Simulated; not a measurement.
## Scatterers in a linear W chain

Which defect blocks the current most, and in which spin?

Program: an electronic-structure code. Level of theory: DFT PBE, plane waves, PAW; relaxation of a chain's period, in the first sound run; inputs show where later runs differ. Results are calculated unless marked as measured.

### 1. Starting point

The cell holds 1 atom: 1 W. Cell: a = 7.500 Å, b = 7.500 Å, c = 3.013 Å, α = 90.0°, β = 90.0°, γ = 90.0°. Vacuum lies along a and b. The structure's axis is c.

### 2. The relaxed wire

Band widths follow the bond lengths, so the chain is relaxed first. The atoms and the third cell vector are free; the box across stays fixed as vacuum. Moments are seeded so that a magnetic state can form if it lies lower. A Fermi-Dirac smearing is set since the result may be a metal. The pressure printed is a third of the stress's trace over the whole box, vacuum included; only the stress along the axis is relaxed.

Contents of input.yaml:

```yaml
crystal:
  lattice:
    - [7.5, 0.0, 0.0]
    - [0.0, 7.5, 0.0]
    - [0.0, 0.0, 3.0132]
  atoms:
    - { symbol: W, position: [0.5, 0.5, 0.0], spin: 2.0 }
magnetization:
  spin_polarized: true
kpoints:
  mp_grid: { grid: [1, 1, 27] }
scf:
  occupations: { method: fermi_dirac, width: 0.05 }
hamiltonian:
  xc: pbe
relax:
  cell: { fix: [a, b, alpha, beta, gamma] }
  max_steps: 60
```

Started as:

```console
> dft run input.yaml --threads 4 --pin off --max-ram 8192MiB --backend cpu --events-out ev --progress --plain --runs-dir out
```

Numbers of over 12 decimals in the logs are rounded to 6 here.

Output:

```text
Engine: dft, aarch64-unknown-linux-gnu
Pseudopotentials: kind: paw
Pseudopotential: W, paw, valence charge 14, recommended cutoff 420 eV (normal), W.paw
Functional definition: PBE
  parameter kappa = 0.804
  parameter beta = 0.066725
  exchange = pbe_x(kappa = kappa, mu = beta*pi^2/3)
  correlation = pbe_c(beta = beta)
Crystal: 1 atoms, lattice volume = 169.493 Å³
Basis set: ecut = 420 eV, 3323 PW (Γ), exchange–correlation on 108×108×48 points (8 copies of the dense FFT grid, shifted against one another)
Bands: 12, of which v1, the nominal top of the filled ones, is band 7 counted from 1 (6 counted from 0)
Symmetry: 16 space group operations
Space group: P4/mmm (ITA 123), of the structure as read, at distance tolerance 5.5e-5 Å
Magnetic group: BNS 123.339 (UNI 999), of the structure as read, at distance tolerance 5.5e-5 Å
k-points: 14 of 27
Non-local potential: W, projectors of the file, l = 0: 3, l = 1: 2, l = 2: 2, l = 3: 1
PAW form: soft (Blöchl's): semilocal exchange-correlation on the pseudo side does not see the compensation charge
PAW one-centre angular grid: W, 590 points (default); XC on 64 Gauss nodes
Initial density: superposition of atomic densities (neutral atoms: chi_scale 0, normalization atom)
Starting moments: Σ|m| = 2 μB on 1 of 1 site
Initial wavefunctions: pseudopotential atomic-orbital guess
Functional: x = pbe(κ = 0.804, μ = 0.219515), c = pbe(β = 0.066725)
iter 1 solved again at ethr=2.50e-3 eV; its pass at ethr=3.10e-3 eV (dr2=3.50e-1 eV) is discarded
SCF iter   1: F=—  HF=-10377.407496 eV  |F-HF|=—  |Δ(HF+E_count)|=         —  Δρ=1.26e-2 (↑5.89e-3 ↓1.26e-2)  dr2=3.57e-1  dr2_m=1.05e-1  M=2.446 μB ∫|m|=2.446 μB  β_m=0.30  ethr=2.50e-3  ⟨swp⟩=1.0  Hψ=2381  notcnv=0
Mixer restart at iter 1: flushing history
preconditioner: auto → LDOS  [metal: Δε(μ)=0.050 eV  Ē_g=3.305 eV  σ=0.050 eV  W_gap=0.24  n_scr=12 (ndim 8)  ℏωp=7.0 eV  f_vac=0.606  D(μ)=5.45/eV (n_scr^D=42)]
spin=Collinear: LDOS preconditioning applied to the charge; magnetization (m = ρ↑ − ρ↓) channel mixes plain (no charge-response kernel on spin).
SCF iter   2: F=—  HF=-10377.445741 eV  |F-HF|=—  |Δ(HF+E_count)|=   3.82e-2  Δρ=9.43e-3 (↑6.07e-3 ↓9.43e-3)  dr2=1.58e-1  dr2_m=7.77e-2  M=2.594 μB ∫|m|=2.594 μB  β_m=0.64  ethr=2.50e-3  ⟨swp⟩=1.5  Hψ=370  notcnv=0
SCF iter   3: F=—  HF=-10377.892143 eV  |F-HF|=—  |Δ(HF+E_count)|=         —  Δρ=1.53e-2 (↑1.53e-2 ↓1.29e-2)  dr2=1.03e-1  dr2_m=2.78e-1  M=4.028 μB ∫|m|=4.028 μB  β_m=1.00  ethr=1.13e-3  ⟨swp⟩=3.0  Hψ=705  notcnv=0
Mixer restart at iter 3: flushing history
SCF iter   4: F=—  HF=-10377.936932 eV  |F-HF|=—  |Δ(HF+E_count)|=   4.48e-2  Δρ=2.97e-3 (↑2.97e-3 ↓2.20e-3)  dr2=2.26e-2  dr2_m=5.29e-3  M=4.263 μB ∫|m|=4.263 μB  β_m=0.64  ethr=3.57e-4  ⟨swp⟩=2.8  Hψ=809  notcnv=0  defer=8
SCF iter   5: F=—  HF=-10377.939987 eV  |F-HF|=—  |Δ(HF+E_count)|=   3.05e-3  Δρ=1.92e-3 (↑1.70e-3 ↓1.92e-3)  dr2=8.67e-4  dr2_m=4.78e-3  M=4.363 μB ∫|m|=4.363 μB  β_m=0.75  ethr=1.61e-4  ⟨swp⟩=2.4  Hψ=721  notcnv=0  defer=10
SCF iter   6: F=—  HF=-10377.944467 eV  |F-HF|=—  |Δ(HF+E_count)|=   4.48e-3  Δρ=8.91e-4 (↑8.17e-4 ↓8.91e-4)  dr2=1.35e-4  dr2_m=1.08e-3  M=4.403 μB ∫|m|=4.403 μB  β_m=0.88  ethr=6.19e-6  ⟨swp⟩=2.1  Hψ=623  notcnv=0  defer=11
SCF iter   7: F=—  HF=-10377.946323 eV  |F-HF|=—  |Δ(HF+E_count)|=   1.86e-3  Δρ=4.95e-4 (↑4.95e-4 ↓4.48e-4)  dr2=2.50e-5  dr2_m=3.40e-4  M=4.458 μB ∫|m|=4.458 μB  β_m=0.94  ethr=9.64e-7  ⟨swp⟩=2.4  Hψ=641  notcnv=0  defer=11
SCF iter   8: F=—  HF=-10377.946751 eV  |F-HF|=—  |Δ(HF+E_count)|=   4.28e-4  Δρ=3.87e-4 (↑3.87e-4 ↓3.44e-4)  dr2=2.39e-5  dr2_m=2.04e-4  M=4.501 μB ∫|m|=4.501 μB  β_m=0.55  ethr=1.79e-7  ⟨swp⟩=2.3  Hψ=621  notcnv=0  defer=11
SCF iter   9: F=-10377.947163 eV  HF=-10377.947152 eV  |F-HF|=1.10e-5  |Δ(HF+E_count)|=   4.02e-4  Δρ=1.37e-4 (↑1.37e-4 ↓1.13e-4)  dr2=1.58e-5  dr2_m=1.88e-5  M=4.587 μB ∫|m|=4.587 μB  β_m=0.85  ethr=1.71e-7  ⟨swp⟩=3.5  Hψ=777  notcnv=0  defer=11
SCF iter  10: F=-10377.947187 eV  HF=-10377.947178 eV  |F-HF|=8.94e-6  |Δ(HF+E_count)|=   2.58e-5  Δρ=4.91e-5 (↑4.91e-5 ↓4.72e-5)  dr2=7.49e-7  dr2_m=3.34e-6  M=4.596 μB ∫|m|=4.596 μB  β_m=0.92  ethr=1.13e-7  ⟨swp⟩=2.4  Hψ=612  notcnv=0  defer=11
SCF iter  11: F=-10377.947192 eV  HF=-10377.947192 eV  |F-HF|=1.70e-7  |Δ(HF+E_count)|=   1.39e-5  Δρ=3.27e-5 (↑3.27e-5 ↓2.74e-5)  dr2=1.44e-7  dr2_m=1.38e-6  M=4.609 μB ∫|m|=4.609 μB  β_m=0.96  ethr=5.35e-9  ⟨swp⟩=3.5  Hψ=718  notcnv=0  defer=11
SCF iter  12: F=-10377.947193 eV  HF=-10377.947193 eV  |F-HF|=2.48e-8  |Δ(HF+E_count)|=   9.47e-7  Δρ=8.69e-6 (↑8.69e-6 ↓7.62e-6)  dr2=1.59e-8  dr2_m=1.01e-7  M=4.604 μB ∫|m|=4.604 μB  β_m=0.91  ethr=1.03e-9  ⟨swp⟩=3.4  Hψ=698  notcnv=0  defer=11
SCF iter  13: F=-10377.947193 eV  HF=-10377.947193 eV  |F-HF|=1.18e-9  |Δ(HF+E_count)|=   6.08e-8  Δρ=2.17e-6 (↑2.17e-6 ↓2.02e-6)  dr2=1.25e-9  dr2_m=6.59e-9  M=4.605 μB ∫|m|=4.605 μB  β_m=0.96  ethr=1.13e-10  ⟨swp⟩=2.3  Hψ=557  notcnv=0  defer=11
SCF iter  14: F=-10377.947193 eV  HF=-10377.947193 eV  |F-HF|=2.51e-10  |Δ(HF+E_count)|=   4.50e-9  Δρ=4.01e-7 (↑4.01e-7 ↓3.53e-7)  dr2=7.69e-11  dr2_m=2.05e-10  M=4.605 μB ∫|m|=4.605 μB  ethr=8.91e-12  ⟨swp⟩=1.1  Hψ=1011  notcnv=0
at 1 of the mixer's solves, the last at iteration 8, it left a direction of its history that read negative out of its fit and stepped the other way along it
SCF 1 converged in 14 iterations: F = -10377.947193 eV  dr2 = 7.69e-11
  greatest PAW one-centre occupation: 1.000 electrons in one spin orbital (limit 2), on the W atom at site 0 (counted from 0), in its partial waves of l = 0
relax step   1: F+E_penalty+E_count = -10377.94719322 eV  Δ(F+E_penalty+E_count) = +0.000e0 eV  max|allowed force component| = 0.000e0 eV/Å  Δτ_max = 0.0000 Å  P = -1.013 GPa  Ω = 169.493 Å³  fix = [a, b, alpha, beta, gamma]  reactions: a -0.145, b -0.145 GPa  (14 SCF iters, dr2 threshold 1.00e-7 eV, accepted)
Crystal: 1 atoms, lattice volume = 161.673 Å³
Basis set: ecut = 420 eV, 3145 PW (Γ), exchange–correlation on 108×108×48 points (8 copies of the dense FFT grid, shifted against one another)
Initial density: handed on by an earlier stage of this run
Starting moments: Σ|m| = 2 μB on 1 of 1 site; this step starts from the density that it was given
Initial wavefunctions: those handed on with the density
iter 1 solved again at ethr=5.91e-5 eV; its pass at ethr=3.10e-3 eV (dr2=8.27e-3 eV) is discarded
[...]
SCF iter  10: F=-10378.365919 eV  HF=-10378.365919 eV  |F-HF|=1.27e-10  |Δ(HF+E_count)|=   3.55e-8  Δρ=1.22e-6 (↑1.22e-6 ↓5.86e-7)  dr2=1.27e-9  dr2_m=9.10e-10  M=2.985 μB ∫|m|=2.985 μB  ethr=1.38e-10  ⟨swp⟩=2.1  Hψ=1074  notcnv=0
SCF 3 converged in 10 iterations: F = -10378.365919 eV  dr2 = 1.27e-9
relax step   3: F+E_penalty+E_count = -10378.36591851 eV  Δ(F+E_penalty+E_count) = -2.359e-1 eV  max|allowed force component| = 0.000e0 eV/Å  Δτ_max = 0.0000 Å  P = -1.788 GPa  Ω = 153.410 Å³  energy of the carried Pulay correction = +5.304e-4 eV  fix = [a, b, alpha, beta, gamma]  reactions: a -0.169, b -0.169 GPa  (10 SCF iters, dr2 threshold 1.00e-7 eV, accepted)
[...]
relax step   4: F+E_penalty+E_count = -10378.67958163 eV  Δ(F+E_penalty+E_count) = -3.137e-1 eV  max|allowed force component| = 0.000e0 eV/Å  Δτ_max = 0.0000 Å  P = -2.135 GPa  Ω = 145.147 Å³  energy of the carried Pulay correction = +8.392e-4 eV  fix = [a, b, alpha, beta, gamma]  reactions: a -0.220, b -0.220 GPa  (9 SCF iters, dr2 threshold 1.00e-7 eV, accepted)
[...]
relax step   5: F+E_penalty+E_count = -10378.96081451 eV  Δ(F+E_penalty+E_count) = -2.812e-1 eV  max|allowed force component| = 0.000e0 eV/Å  Δτ_max = 0.0000 Å  P = -2.225 GPa  Ω = 136.885 Å³  energy of the carried Pulay correction = +1.178e-3 eV  fix = [a, b, alpha, beta, gamma]  reactions: a -0.232, b -0.232 GPa  (30 SCF iters, dr2 threshold 1.00e-7 eV, accepted)
[...]
relax step   6: F+E_penalty+E_count = -10379.12413765 eV  Δ(F+E_penalty+E_count) = -1.633e-1 eV  max|allowed force component| = 0.000e0 eV/Å  Δτ_max = 0.0000 Å  P = -0.059 GPa  Ω = 128.622 Å³  energy of the carried Pulay correction = +1.551e-3 eV  fix = [a, b, alpha, beta, gamma]  reactions: a -0.231, b -0.231 GPa  (11 SCF iters, dr2 threshold 1.00e-7 eV, accepted)
[...]
relax step   7: F+E_penalty+E_count = -10379.12440007 eV  Δ(F+E_penalty+E_count) = -2.624e-4 eV  max|allowed force component| = 0.000e0 eV/Å  Δτ_max = 0.0000 Å  P = -0.166 GPa  Ω = 128.984 Å³  energy of the carried Pulay correction = +1.534e-3 eV  fix = [a, b, alpha, beta, gamma]  reactions: a -0.231, b -0.231 GPa  (11 SCF iters, dr2 threshold 1.00e-7 eV, accepted)
Basis set: ecut = 420 eV, 2511 PW (Γ), exchange–correlation on 108×108×32 points (8 copies of the dense FFT grid, shifted against one another)
Initial wavefunctions: pseudopotential atomic-orbital guess (no wavefunctions were taken with the density)
iter 1 solved again at ethr=1.04e-7 eV; its pass at ethr=3.10e-3 eV (dr2=1.46e-5 eV) is discarded
SCF iter   1: F=—  HF=-10379.123826 eV  |F-HF|=—  |Δ(HF+E_count)|=         —  Δρ=5.56e-5 (↑5.56e-5 ↓5.56e-5)  dr2=2.25e-6  dr2_m=8.28e-12  M=0.000 μB ∫|m|=0.000 μB  β_m=0.65  ethr=1.04e-7  ⟨swp⟩=3.6  Hψ=3085  notcnv=0
preconditioner: auto → LDOS  [metal: Δε(μ)=0.063 eV  Ē_g=5.235 eV  σ=0.050 eV  W_gap=0.30  n_scr=8 (ndim 8)  ℏωp=8.0 eV  f_vac=0.625  D(μ)=2.96/eV (n_scr^D=20)]
spin=Collinear: LDOS preconditioning applied to the charge; magnetization (m = ρ↑ − ρ↓) channel mixes plain (no charge-response kernel on spin).
SCF iter   2: F=—  HF=-10379.123827 eV  |F-HF|=—  |Δ(HF+E_count)|=   8.96e-7  Δρ=2.00e-5 (↑2.00e-5 ↓1.99e-5)  dr2=3.33e-7  dr2_m=2.68e-12  M=0.000 μB ∫|m|=0.000 μB  β_m=0.61  ethr=1.61e-8  ⟨swp⟩=2.0  Hψ=536  notcnv=0
SCF iter   3: F=—  HF=-10379.123828 eV  |F-HF|=—  |Δ(HF+E_count)|=   2.80e-7  Δρ=3.57e-6 (↑3.57e-6 ↓3.55e-6)  dr2=1.75e-8  dr2_m=7.66e-13  M=0.000 μB ∫|m|=0.000 μB  β_m=0.72  ethr=2.38e-9  ⟨swp⟩=2.6  Hψ=541  notcnv=0
SCF iter   4: F=—  HF=-10379.123828 eV  |F-HF|=—  |Δ(HF+E_count)|=   9.78e-8  Δρ=9.56e-7 (↑9.52e-7 ↓9.56e-7)  dr2=1.92e-9  dr2_m=2.63e-13  M=0.000 μB ∫|m|=0.000 μB  β_m=0.81  ethr=1.25e-10  ⟨swp⟩=2.0  Hψ=424  notcnv=0
SCF iter   5: F=—  HF=-10379.123828 eV  |F-HF|=—  |Δ(HF+E_count)|=   4.35e-9  Δρ=2.81e-7 (↑2.80e-7 ↓2.81e-7)  dr2=2.47e-10  dr2_m=8.36e-14  M=0.000 μB ∫|m|=0.000 μB  β_m=0.84  ethr=1.37e-11  ⟨swp⟩=2.1  Hψ=447  notcnv=0
SCF iter   6: F=—  HF=-10379.123828 eV  |F-HF|=—  |Δ(HF+E_count)|=   8.00e-9  Δρ=8.83e-8 (↑8.64e-8 ↓8.83e-8)  dr2=1.07e-11  dr2_m=3.71e-14  M=0.000 μB ∫|m|=0.000 μB  β_m=0.86  ethr=1.76e-12  ⟨swp⟩=2.0  Hψ=426  notcnv=0
SCF iter   7: F=-10379.123828 eV  HF=-10379.123828 eV  |F-HF|=1.09e-11  |Δ(HF+E_count)|=  8.19e-11  Δρ=2.37e-8 (↑2.37e-8 ↓2.37e-8)  dr2=5.96e-13  dr2_m=5.35e-15  M=0.000 μB ∫|m|=0.000 μB  ethr=1.00e-12  ⟨swp⟩=4.2  Hψ=1291  notcnv=0
the starting moments were not kept: the SCF closed with an absolute magnetisation of 1.5e-6 μB, where they sum to 2 μB in size (1 site). That is at most 0.1 of that sum. Measured as dr2_m measures the in/out step, that magnetisation stands 5.2e-13 eV from none, at or under the dr2_threshold of 1.0e-11 eV: it is no larger than a step whose dr2_m would equal this threshold.
SCF 8 converged in 7 iterations: F = -10379.123828 eV  dr2 = 5.96e-13
relax step   8: F+E_penalty+E_count = -10379.12382760 eV  Δ(F+E_penalty+E_count) = +5.725e-4 eV  max|allowed force component| = 0.000e0 eV/Å  Δτ_max = 0.0000 Å  P = -0.170 GPa  Ω = 128.984 Å³  fix = [a, b, alpha, beta, gamma]  reactions: a -0.234, b -0.234 GPa  stress off target by 4.33e-2 GPa on what of the cell is left free  SCF on the basis re-selected at this cell (its energy is not comparable with the rows above)  (7 SCF iters)
basis re-selected at this cell: Δ(F+E_penalty+E_count) = +5.725e-4 eV, ΔP = -0.004 GPa vs the last step (what re-selecting the basis moved, of the pressure what is left beyond the Pulay correction that the steps carried, after the strain that the cell walked since its last selection, with what the two solves' SCF thresholds leave and, on support functions, any second-order correction that the steps lacked; it is no measure of the basis error at this ecutwfc). The dense FFT grid was sized anew with the basis: this SCF ran on 54×54×16 points, the steps before it on 54×54×24, so part of this shift can come from that change (see relax.cell in the input reference). [rest of the remark cut]
SCF converged after 7 iterations
Magnetization: 0.0000 μB (7.0000 up, 7.0000 down)
Absolute magnetization: 0.0000 μB (∫|ρ↑−ρ↓|, with the PAW one-centre terms)
Spin contamination: 0.0000 ħ² per cell (⟨S²⟩ above its minimum at these occupations)
Per-site moments (μB) at R_I (Å): [(8.465123535009147e-7, 0.945882)]
Free energy (F): -10379.123828 eV
Harris-Foulkes:  -10379.123828 eV  (|F-HF|=1.09e-11)
Internal energy: -10379.100189 eV  (E = F + TS)
E sigma→0 (E₀):  -10379.112008 eV
Entropy (-TS):   -0.023638 eV (-23.638 meV/atom)
Fermi energy:    -1.338717 eV
--- Per-component energies (eV) ---
  E_band       = -403.685229
  E_kinetic    = 445.741416
  E_local      = -2919.809226  (includes V_loc(G=0)·N_el)
  E_nonlocal   = 6.672471
  E_hartree    = 1210.700819
  E_xc         = -261.468049
  E_vxc        = -231.490145  (∫ρ·V_xc dr)
  E_paw        = -8563.764540  (= ΣΔE_a)
  E_vpaw       = -126.201320  (= ΣTr[D̂ρ^β])
  E_aug_tail   = -0.000061  (compensation charges beyond the density's cutoff)
  E_ewald      = -297.173018
  E_smearing   = -0.023638  (= −TS)
  E_closure    = 0.000000  (closes the sum)
  Σ components = -10379.123828   (vs F -10379.123828, Δ=0.00e0)
--- Forces (eV/Å), atoms counted from 1 ---
  atom   1  W      0.00000000     0.00000000     0.00000000
  max |Σ_I F_I| component: 1.01e-28 eV/Å
--- Stress (GPa, compression-positive) ---
       -0.233798       0.000000       0.000000
        0.000000      -0.233798       0.000000
        0.000000       0.000000      -0.043330
  P = ⅓ Tr σ = -0.1703 GPa (-1.703 kbar)
--- Relaxed structure (7 steps of the walk, 7 accepted, 1 SCFs on fresh bases) ---
  F+E_penalty+E_count = -10379.12382760 eV   max|allowed force component| = 0.000e0 eV/Å   (the final SCF, on the basis selected at the relaxed cell)
  cell:  # Å, volume = 128.9839 Å³
    - [7.5, 0.0, 0.0]
    - [0.0, 7.5, 0.0]
    - [0.0, 0.0, 2.293047]
  atoms:
    - { symbol: W, position: [0.5, 0.5, 0.0] }
```

Elapsed: 11 s, on 4 threads of Arm Neoverse V2, shared host; peak memory 0.43 GiB; 39 s of CPU time.

The steps of the relaxation:

```
step  energy less that of the first step (eV)  largest force component (eV/Å)  pressure (GPa)  volume (Å³)
   1                                   0.0000                          0.0000           -1.01       169.49
   2                                  -0.1828                          0.0000           -1.52       161.67
   3                                  -0.4187                          0.0000           -1.79       153.41
   4                                  -0.7324                          0.0000           -2.14       145.15
   5                                  -1.0136                          0.0000           -2.22       136.88
   6                                  -1.1769                          0.0000           -0.06       128.62
   7                                  -1.1772                          0.0000           -0.17       128.98
  8*                                  -1.1766                          0.0000           -0.17       128.98
```

Relaxation steps marked * repeat the geometry before them on a plane-wave basis chosen anew for their cell, so energy and pressure can jump there.

```
cell as run  before  after   change
      c (Å)   3.013  2.293  -23.9 %
```

The relaxed structure:

```
W
1.0
     7.50000    0.00000    0.00000
     0.00000    7.50000    0.00000
     0.00000    0.00000    2.29305
W
1
Cartesian
  3.7500 3.7500 0.0000
```

Numbers from this step:

```
energy at zero smearing    : -10379.1120 eV
cell length along the wire : 2.293 Å
```

The cell's length comes to 2.293 Å with no moment. That is -24 % against the start, more than a small adjustment.

The cell shrank by 23.9 % in its periodic edges.

(Continued in part 2 of 5.)

[Logs are printed without paths, hosts, clocks, repeated set-up lines and the standing remarks that a program may print on its own settings, such as how far it seeks lower states.]

[Hosts, paths, dates, database ids (printed as entryN), source tags and the programs' standing remarks are cut or masked in the printed files.]
